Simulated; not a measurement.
# HfO2 (model cell, started as CdI2 type): from the cell to its phonons, part 3 of 3

Aim: the vibrations of HfO2 (model cell, started as CdI2 type), their spectra, and whether the structure is stable.

DFT PBEsol, scalar-relativistic, plane waves, PAW.

So far. Step 4 (Tight relaxation): The largest force component left is 0.65 meV/Å and the pressure is 0.006 GPa, within the tolerances set. The cell now holds 15.61 Å³/atom. Step 5 (Modes at Γ): Before it was imposed, the acoustic sum rule was missed by 8.1e-5 eV/Å² and the charge sum rule by 9.0e-5 e. Small misses are needed for a sound result but don't prove that mesh and cutoff are converged. The lowest optical mode is real, 276 cm⁻¹. The relaxed cell has a = 3.219, c = 5.219 Å (conventional setting).

The structure was built from a prototype and need not be the compound's stable phase.

## 6. Phonons on a q mesh

Stability and thermal properties need the whole zone. Linear response on a 3×3×2 q mesh gives force constants as far as a supercell of that size would, and the tensors from the zone-centre run are typed in so that the long-range dipole term is interpolated apart.

Input file input.yaml:

```yaml
crystal:
  lattice:
    - [3.2190735056, 0.0, 0.0]
    - [-1.6095367528, 2.7877994325, 0.0]
    - [0.0, 0.0, 5.2193780117]
  atoms:
    - { symbol: Hf, position: [0.0, 0.0, 0.0] }
    - { symbol: O, position: [0.3333333333, 0.6666666667, 0.184901773] }
    - { symbol: O, position: [0.6666666667, 0.3333333333, 0.815098227] }
kpoints:
  mp_grid: { grid: [9, 9, 4] }
hamiltonian:
  xc: pbesol
scf:
  occupations: { method: fixed }
output:
  eigenvalues: true
phonons:
  method: dfpt
  qmesh: [3, 3, 2]
  temperatures: { t_max: 1000, t_step: 50 }
  qpath:
    path:
      - [[0.0, 0.0, 0.0], [0.5, 0.0, 0.0], [0.33333333, 0.33333333, 0.0], [0.0, 0.0, 0.0], [0.0, 0.0, 0.5], [0.5, 0.0, 0.5], [0.33333333, 0.33333333, 0.5], [0.0, 0.0, 0.5]]
      - [[0.5, 0.0, 0.5], [0.5, 0.0, 0.0]]
      - [[0.33333333, 0.33333333, 0.5], [0.33333333, 0.33333333, 0.0]]
    npoints: 10
  non_analytic_term:
    high_frequency_dielectric_tensor: [[4.4092, 0.0, 0.0], [0.0, 4.4092, 0.0], [0.0, 0.0, 2.2981]]
    born_effective_charges:
      - { species: Hf, tensor: [[6.1302, 0.0, 0.0], [0.0, 6.1302, 0.0], [0.0, 0.0, 2.0697]] }
      - { species: O, tensor: [[-3.0651, 0.0, 0.0], [0.0, -3.0651, 0.0], [0.0, 0.0, -1.0348]] }
      - { species: O, tensor: [[-3.0651, 0.0, 0.0], [0.0, -3.0651, 0.0], [0.0, 0.0, -1.0348]] }
    source: "zone-centre run at this cell"
```

The run is started by

```console
$ dft run input.yaml --threads 4 --pin off --max-ram 7168MiB --backend cpu --events-out ev --progress --plain --runs-dir out
```

Numbers of over 12 decimals in the logs are rounded to 6 here.

Output:

```text
Warning: phonons: the dynamical matrix that this run interpolates holds no multipole term above the dipole-dipole one, and a site of this crystal is no centre of inversion, so its interpolated transverse optical and acoustic branches and sound speeds can stay off near Gamma, and the density of states and the thermodynamics with them. What a run solves at a wave vector of phonons.qpoints, Gamma apart, where the deck admits one, is free of this, and under fd what a larger phonons.supercell samples
[...]
Crystal: 3 atoms, lattice volume = 46.839 Å³
Basis set: ecut = 420 eV, 941 PW (Γ), exchange–correlation on 48×48×72 points (8 copies of the dense FFT grid, shifted against one another)
Bands: 23, of which v1, the nominal top of the filled ones, is band 19 counted from 1 (18 counted from 0)
Symmetry: 12 space group operations
k-points: 43 of 324
[...]
SCF iter   1: F=—  HF=-16724.486768 eV  |F-HF|=—  |Δ(HF+E_count)|=         —  Δρ=1.55e-2  dr2=9.85e-2  ethr=1.77e-3  ⟨swp⟩=4.3  Hψ=3404  notcnv=0  defer=77
[...]
SCF iter  11: F=-16724.462842 eV  HF=-16724.462842 eV  |F-HF|=3.64e-12  |Δ(HF+E_count)|=  4.73e-11  Δρ=3.63e-8  dr2=6.13e-13  ethr=1.00e-12  ⟨swp⟩=8.6  Hψ=5723  notcnv=0
SCF 1 converged in 11 iterations: F = -16724.462842 eV  dr2 = 6.13e-13
[...]
DFPT response loops at q = (0, 0, 0) (fractional): preconditioner auto → none (the input reference at scf.mixing.eps_inf says where Resta's filter doesn't serve); β = 0.50; Broyden in place of MSR1
[...]
SCF converged after 11 iterations
Free energy (F): -16724.462842 eV
[...]
Internal energy: -16724.462842 eV  (E = F + TS)
E sigma→0 (E₀):  -16724.462842 eV
Fermi energy:    7.933724 eV
[...]
--- Band table (eV; the first three rows and the last of 43) ---
  k-point 0: bands = [... 15 lower, 4.3700, 7.6144, 7.7312, 7.7312, 13.0966, 13.0966, 13.2059, 15.7550]
  k-point 1: bands = [... 15 lower, 4.5515, 7.3014, 7.7230, 7.7230, 13.0844, 13.0844, 13.5833, 15.8298]
  k-point 2: bands = [... 15 lower, 4.7723, 6.9599, 7.7146, 7.7146, 13.0723, 13.0723, 14.0235, 15.9969]
  k-point 42: bands = [... 15 lower, 4.9939, 6.8266, 6.8266, 7.2080, 13.2152, 14.4374, 14.4374, 18.3182]
--- Phonons (Γ-DFPT): 4 representative perturbations + reference (Σ response iterations 15) ---
  ASR residual: 1.144e-5 → 0.000e0 eV/Å²; symmetrization residual: 6.218e-7 eV/Å²
  ASR residual per site (eV/Å²): 1.14e-5 1.13e-5 1.13e-5
  Γ frequencies (cm⁻¹): 0.00 0.00 0.00 276.20 276.20 458.74 521.49 521.49 548.80
--- Phonons (arbitrary-q DFPT): 6 irreducible q on the 3×3×2 mesh ---
  q = [0.0000, 0.0000, 0.0000] (star 1, of the zone-centre solve; hermiticity 5.92e-8, symmetrization 2.08e-12): -0.00 -0.00 -0.00 276.20 276.20 458.74 521.49 521.49 548.80
  q = [0.0000, 0.0000, -0.5000] (star 1, 4 solved perturbations in 276 linear systems a pass and spin channel, the states on 95 of 324 k-point pairs; hermiticity 1.28e-5, symmetrization 2.32e-6): 2.50 2.50 11.54 277.06 277.06 521.25 521.25 531.96 548.42
  q = [0.0000, 0.3333, 0.0000] (star 6, 6 solved perturbations on 180 of 324 k-point pairs; hermiticity 3.22e-8, symmetrization 1.65e-12): 45.05 107.18 205.32 373.85 375.34 477.71 481.35 511.30 641.24
[...]
sum rule: each row above includes the acoustic sum rule's correction from the zone centre's row sums; it moved no ω² by more than (0.44 cm⁻¹)²
  mesh force constants: q→R imaginary residual 0.00e0; ASR residual 1.144e-5 → 0.000e0 eV/Å²; symmetrization residual 1.066e-14 eV/Å²
  interpolated dispersion: 94 rows × 9 modes
  density of states and harmonic sums: on the 24×24×12 q-mesh, interpolated from the force constants of a 3×3×2 supercell (with the dipole–dipole term of supplied tensors)
  largest difference from the sums on the solved wave vectors: F 5.65e-3 eV, S 2.03e-5 and C_V 1.40e-5 eV/K
  zero-point energy: 0.198405 eV/cell   skipped modes (ω ≤ 0): 3   left out of the sums: 4.82e-5 of the cell's modes: C_V's classical limit lies that fraction below 3 k_B per atom; for a crystal, a wire or a layer, F and S can be off by more, and a phonons.interpolated_qmesh denser along its periods is the remedy for the sampling
```

It took 1.8 min on 4 threads of Arm Neoverse V1, shared host; peak memory 0.8 GiB; 6.9 min of CPU time.

Numbers from this step:

| Quantity | Value |
| --- | --- |
| sum-rule residual before enforcement | 1.14e-5 eV/Å² |
| lowest frequency on the path | 0 cm⁻¹ |
| highest frequency on the path or at a solved wavevector | 647.4 cm⁻¹ |
| mean frequency | 355.6 cm⁻¹ |
| Debye temperature (second moment) | 747 K |
| logarithmic mean frequency | 275.4 cm⁻¹ |
| lowest mode on the q mesh (acoustic modes at Γ apart) | 2.5 cm⁻¹ |
| zero-point energy per atom | 66.14 meV |
| heat capacity at 300 K | 19.02 J/(mol atoms K) |
| vibrational entropy at 300 K | 21.37 J/(mol atoms K) |
| edges of the widest gap between branches, on path and mesh | 223.7, 276.2 cm⁻¹ |

Frequencies (cm⁻¹) solved at each irreducible wavevector; negative means imaginary. Frequencies by wavevector, by row:

```
q in reciprocal lattice units  star  mode 1  mode 2  mode 3  mode 4  mode 5  mode 6  mode 7  mode 8  mode 9
                        0 0 0     1       0       0       0   276.2   276.2   458.7   521.5   521.5   548.8
                     0 0 -0.5     1     2.5     2.5    11.5   277.1   277.1   521.2   521.2     532   548.4
                   0 0.3333 0     6      45   107.2   205.3   373.9   375.3   477.7   481.4   511.3   641.2
                0 0.3333 -0.5     6    54.8     107   205.7   374.1   378.4   463.2   477.8   519.5     632
              0.3333 0.3333 0     2    44.6     207     207   346.3   412.4   412.4   503.7   503.7   631.1
           0.3333 0.3333 -0.5     2    58.8   206.7   206.7   352.2   403.1   403.1   509.1   509.1   628.9
```

Interpolated from a 3×3×2 q mesh, with the LO-TO term (at Γ the limit along the path; where Γ stands inside the path, tables give the limit on arrival). The phonon branches at the labelled points (cm⁻¹):

```
    point  branch 1  branch 2  branch 3  branch 4  branch 5  branch 6  branch 7  branch 8  branch 9
        Γ         0         0         0       276       459       522       522       549       637
  halfway        48        89       175       337       390       493       509       527       639
        M        17       123       219       372       419       438       456       496       647
  halfway        37       158       224       355       404       443       476       503       638
        K        45       207       207       346       412       412       504       504       631
  halfway        48       111       193       349       377       488       508       519       636
        Γ         0         0         0       276       459       522       522       549       637
  halfway         2         2         8       277       277       521       521       532       549
        A         2         2        12       277       277       521       521       532       548
  halfway        55        88       177       337       400       471       492       551       610
        L        42       124       217       356       420       445       457       493       647
  halfway        54       159       223       349       402       435       482       505       638
        H        59       207       207       352       403       403       509       509       629
  halfway        54       109       194       352       387       465       496       540       616
        A         2         2        12       277       277       521       521       532       548
jump to L        42       124       217       356       420       445       457       493       647
  halfway        32       124       218       364       420       442       456       495       647
        M        17       123       219       372       419       438       456       496       647
jump to H        59       207       207       352       403       403       509       509       629
  halfway        52       207       207       349       408       408       506       506       630
        K        45       207       207       346       412       412       504       504       631
```

The phonon branches as a text plot (rows in cm⁻¹):

```
    634 |**********************        *************     ********
    607 |                             *             *
    580 |                           **               **
    553 |**                  ******** *             * ***
    526 |*****            ***********  **          *  ***
    499 |  *****************       * **  ************* * ********
    472 |    ****  *     *    *     * ****  *       *
    445 |**    *****   **   **       *   ****     ** **  ****
    418 |  *    *** ***    *              ***** **   **  **** ***
    391 |   ****   *  ***           * ****   ****** *        *
    364 |    *******    ***            *****   *  **     *****
    337 |           ****  *           *     *** **  *  *      ***
    310 |  **              *       * *               *
    283 |**                 *********                 ***
    256 |
    229 |      ****** ***                 ***** ***      ****
    202 |    **     ***  **            ***    ***  *         ****
    175 |          *   *              *      *   *  *
    148 |   *     *     *                   *     *
    121 |  *  ****       ***         *  ****       * *   ****
     94 |    *              *       * **            * *
     67 | ***              *         ***     ******* *       **
     40 |*******  ************     ***  *****       **** **    **
     13 |**     **           *******                   **  **
         Γ      M    K        Γ   A       L    H       A|L M|H  K
```

The phonon density of states has structure finer than the step of the table below, so its rows give means over 25 cm⁻¹, whole bins alone (the curve runs from 2.5 to 648 cm⁻¹). Peaks (cm⁻¹: height): 47.5: 0.0632, 122.5: 0.0183, 222.5: 0.0512, 352.5: 0.0311, 402.5: 0.0369, 502.5: 0.0644, 632.5: 0.0576.

Tetrahedra on a 24×24×12 mesh, mean over bins of 5 cm-1. Interpolated from a 3×3×2 q mesh. The phonon density of states by wavenumber; means over each step:

wavenumber (cm⁻¹), phonon density of states (1/cm⁻¹/cell) and a bar:
```
       25     0.0073 #####
       50     0.0369 #######################
       75     0.0052 ###
      100     0.0086 #####
      125     0.0140 #########
      150     0.0095 ######
      175     0.0080 #####
      200     0.0095 ######
      225     0.0206 #############
      250     0.0000 
      275     0.0015 #
      300     0.0038 ##
      325     0.0042 ###
      350     0.0213 #############
      375     0.0198 ############
      400     0.0239 ###############
      425     0.0108 #######
      450     0.0200 #############
      475     0.0241 ###############
      500     0.0478 ##############################
      525     0.0132 ########
      550     0.0086 #####
      575     0.0027 ##
      600     0.0032 ##
      625     0.0228 ##############
```

The partial phonon density of states has structure finer than the step of the table below, so its rows give means over 20 cm⁻¹, whole bins alone (the curve runs from -10 to 677 cm⁻¹). Peaks (cm⁻¹: height): Hf 50.5: 0.0462, 123.9: 0.0155, 218.9: 0.0317; O 352.8: 0.0259, 400.3: 0.0287, 503.9: 0.0560, 633.5: 0.0402.

Phonopy on the run's constants, 21x21x11 mesh, Gaussian sigma 4.9 cm-1. Interpolated from a 3×3×2 q mesh. The partial phonon density of states by wavenumber; means over each step; values in 1/cm⁻¹/cell:

```
wavenumber (cm⁻¹)       Hf        O
                0   3.9e-4   6.8e-5
               20  0.00409   5.4e-4
               40   0.0282  0.00263
               60   0.0197  0.00172
               80  0.00523   4.3e-4
              100  0.00842   5.1e-4
              120   0.0132   4.6e-4
              140   0.0105   4.3e-4
              160  0.00823   5.0e-4
              180  0.00730   6.2e-4
              200  0.00889  0.00119
              220   0.0218  0.00371
              240  0.00110   1.7e-4
              260   8.3e-6   5.7e-5
              280   3.2e-4  0.00216
              300   3.5e-4  0.00337
              320   2.7e-4  0.00387
              340   6.7e-4  0.00999
              360  0.00300   0.0229
              380  0.00155   0.0175
              400   8.2e-4   0.0236
              420   8.0e-4   0.0117
              440   8.2e-4   0.0144
              460   9.0e-4   0.0221
              480   6.8e-4   0.0247
              500   8.5e-4   0.0475
              520   2.7e-4   0.0198
              540   1.0e-4  0.00899
              560   1.0e-4  0.00614
              580   1.1e-4  0.00250
              600   1.9e-4  0.00304
              620   5.0e-4   0.0125
              640   6.6e-4   0.0288
              660   1.3e-5  0.00145
```

Harmonic thermodynamic functions per atom, from the density of states. Interpolated from a 3×3×2 q mesh. Thermodynamic functions, by row:

```
T (K)  F_vib (meV/atom)  S (J/mol-atom/K)  C_V (J/mol-atom/K)
    0             66.14                 0                   0
   50             65.51             3.109               4.046
  100             62.89             6.968               7.532
  200             51.75              14.5               14.72
  300             33.08             21.37               19.02
  400              7.83             27.18               21.23
  500            -22.94             32.06               22.43
  600            -58.37             36.22               23.14
  700            -97.82             39.82                23.6
  800            -140.8             42.99                23.9
  900            -186.8             45.82               24.11
 1000            -235.7             48.37               24.27
```

Harmonic mean-square displacement, third of the trace. Interpolated from a 3×3×2 q mesh. Mean square displacements, by row:

```
T (K)  Hf1 U_eq (Å²)  O2 U_eq (Å²)  O3 U_eq (Å²)
    0        0.00118       0.00282       0.00282
  100        0.00545       0.00624       0.00624
  300        0.01579       0.01464       0.01464
  600        0.03146       0.02814       0.02814
```

Symmetry leaves 6 wavevectors to solve. The lowest mode among them, the acoustic zeros apart, lies at q = (0, 0, -0.5) and is real, 2.5 cm⁻¹.

## 7. Isotope substitution, element Hf, natural mass 178.486 amu

An isotope changes the mass and not the force constants, so no new electronic calculation is needed; the shifts show which modes move this element.

The same force constants with the mass of Hf changed from 178.486 to 173.940 u (phonopy, no LO-TO term). Both lists are sorted by frequency; levels can cross, so a row need not hold one and the same mode. Modes under 3 cm⁻¹ are left out. Isotope shifts, by row:

```
            q  rank  natural mass (cm⁻¹)  changed mass (cm⁻¹)
        0 0 0     4                276.2                276.7
        0 0 0     5                276.2                276.7
        0 0 0     6                458.7                459.6
        0 0 0     7                521.5                521.5
        0 0 0     8                521.5                521.5
        0 0 0     9                548.8                548.8
     0 0 -0.5     3                11.54                11.66
     0 0 -0.5     4                277.1                277.6
     0 0 -0.5     5                277.1                277.6
     0 0 -0.5     6                521.2                521.2
     0 0 -0.5     7                521.2                521.2
     0 0 -0.5     8                  532                  533
     0 0 -0.5     9                548.4                548.4
   0 0.3333 0     1                45.05                45.58
   0 0.3333 0     2                107.2                108.5
   0 0.3333 0     3                205.3                207.6
   0 0.3333 0     4                373.9                373.9
   0 0.3333 0     5                375.3                  376
   0 0.3333 0     6                477.7                477.7
   0 0.3333 0     7                481.4                481.7
   0 0.3333 0     8                511.3                511.4
   0 0.3333 0     9                641.2                641.5
0 0.3333 -0.5     1                 54.8                55.44
0 0.3333 -0.5     2                  107                108.3
0 0.3333 -0.5     3                205.7                207.9
0 0.3333 -0.5     4                374.1                374.2
0 0.3333 -0.5     5                378.4                379.1
0 0.3333 -0.5     6                463.2                463.6
0 0.3333 -0.5     7                477.8                477.8
0 0.3333 -0.5     8                519.5                519.6
0 0.3333 -0.5     9                  632                632.2
```

A mode of this element alone would shift by +1.30 %. The highest zone-centre frequency without the field goes from 548.8 to 548.8 cm⁻¹ (+0.0 %). The product of the frequency ratios over all optical modes at Γ is 1.006; the product rule, (m/m′)^(3k/2) (M′/M)^(3/2) with k = 1 such atoms and M the mass of the cell, gives 1.006.

## 8. Another isotope, element O, natural mass 15.999 amu

The same for O, from 16.00 to 18.00 u.

A mode of this element alone would shift by -5.72 %. The highest zone-centre frequency without the field goes from 548.8 to 517.4 cm⁻¹ (-5.7 %). The product of the frequency ratios over all optical modes at Γ is 0.722; the product rule, (m/m′)^(3k/2) (M′/M)^(3/2) with k = 2 such atoms and M the mass of the cell, gives 0.722.

## 9. Results

```json
{
 "space group after relaxation (within 0.01 Å)": "P-3m1",
 "volume per atom": "15.6 Å³",
 "gap on the k-mesh": "4.79 eV",
 "highest optical mode at the zone centre (no LO-TO term)": "549 cm⁻¹",
 "top of the zone-centre spectrum with the field": "637 cm⁻¹",
 "lowest optical zone-centre mode": "276 cm⁻¹",
 "mean high-frequency dielectric constant": "3.71",
 "mean static dielectric constant": "16.7",
 "largest Born charge (third of the trace)": "4.78 e",
 "lowest mode on the q mesh (acoustic modes at Γ apart)": "2.5 cm⁻¹",
 "highest frequency on the path or at a solved wavevector": "647 cm⁻¹",
 "zero-point energy per atom": "66.1 meV",
 "heat capacity at 300 K": "19.0 J/(mol atoms K)",
 "vibrational entropy at 300 K": "21.4 J/(mol atoms K)",
 "Debye temperature (second moment)": "747 K",
 "imaginary modes on the 3×3×2 q mesh": "none"
}
```

The structure is a minimum as far as tested: no mode is imaginary at the 6 irreducible wavevectors of the 3×3×2 mesh, and the softest away from the acoustic zeros lies at 2 cm⁻¹. Without the field, the optical modes at Γ span 276 to 549 cm⁻¹. The highest mode in this list at Γ, 548.8 cm⁻¹, is mostly motion of O (100 % of the kinetic energy). With the macroscopic field of the longitudinal modes the top of the zone-centre spectrum lies at 637 cm⁻¹, against 549 cm⁻¹ without it. Lattice motion raises the mean dielectric constant from 3.706 to 16.68. The strongest infrared line is at 276 cm⁻¹. Averaged over orientations, the strongest Raman line at 532 nm and 300 K is at 522 cm⁻¹. On the path and the mesh, the widest gap between branches runs from 224 to 276 cm⁻¹. The program warns that the interpolation holds no quadrupole term, so branches close to Γ can be off in this crystal. Spin-orbit coupling is left out, which can matter for the heavy elements here. The starting cell was built on a prototype and not taken from a measurement, so the phase need not exist. These are harmonic frequencies at zero temperature: anharmonic shifts, linewidths and thermal expansion are left out.

[Logs are printed without paths, hosts, clocks, repeated set-up lines and the standing remarks that a program may print on its own settings, such as how far it seeks lower states.]

[Hosts, paths, dates, database ids (printed as entryN), source tags and the programs' standing remarks are cut or masked in the printed files.]
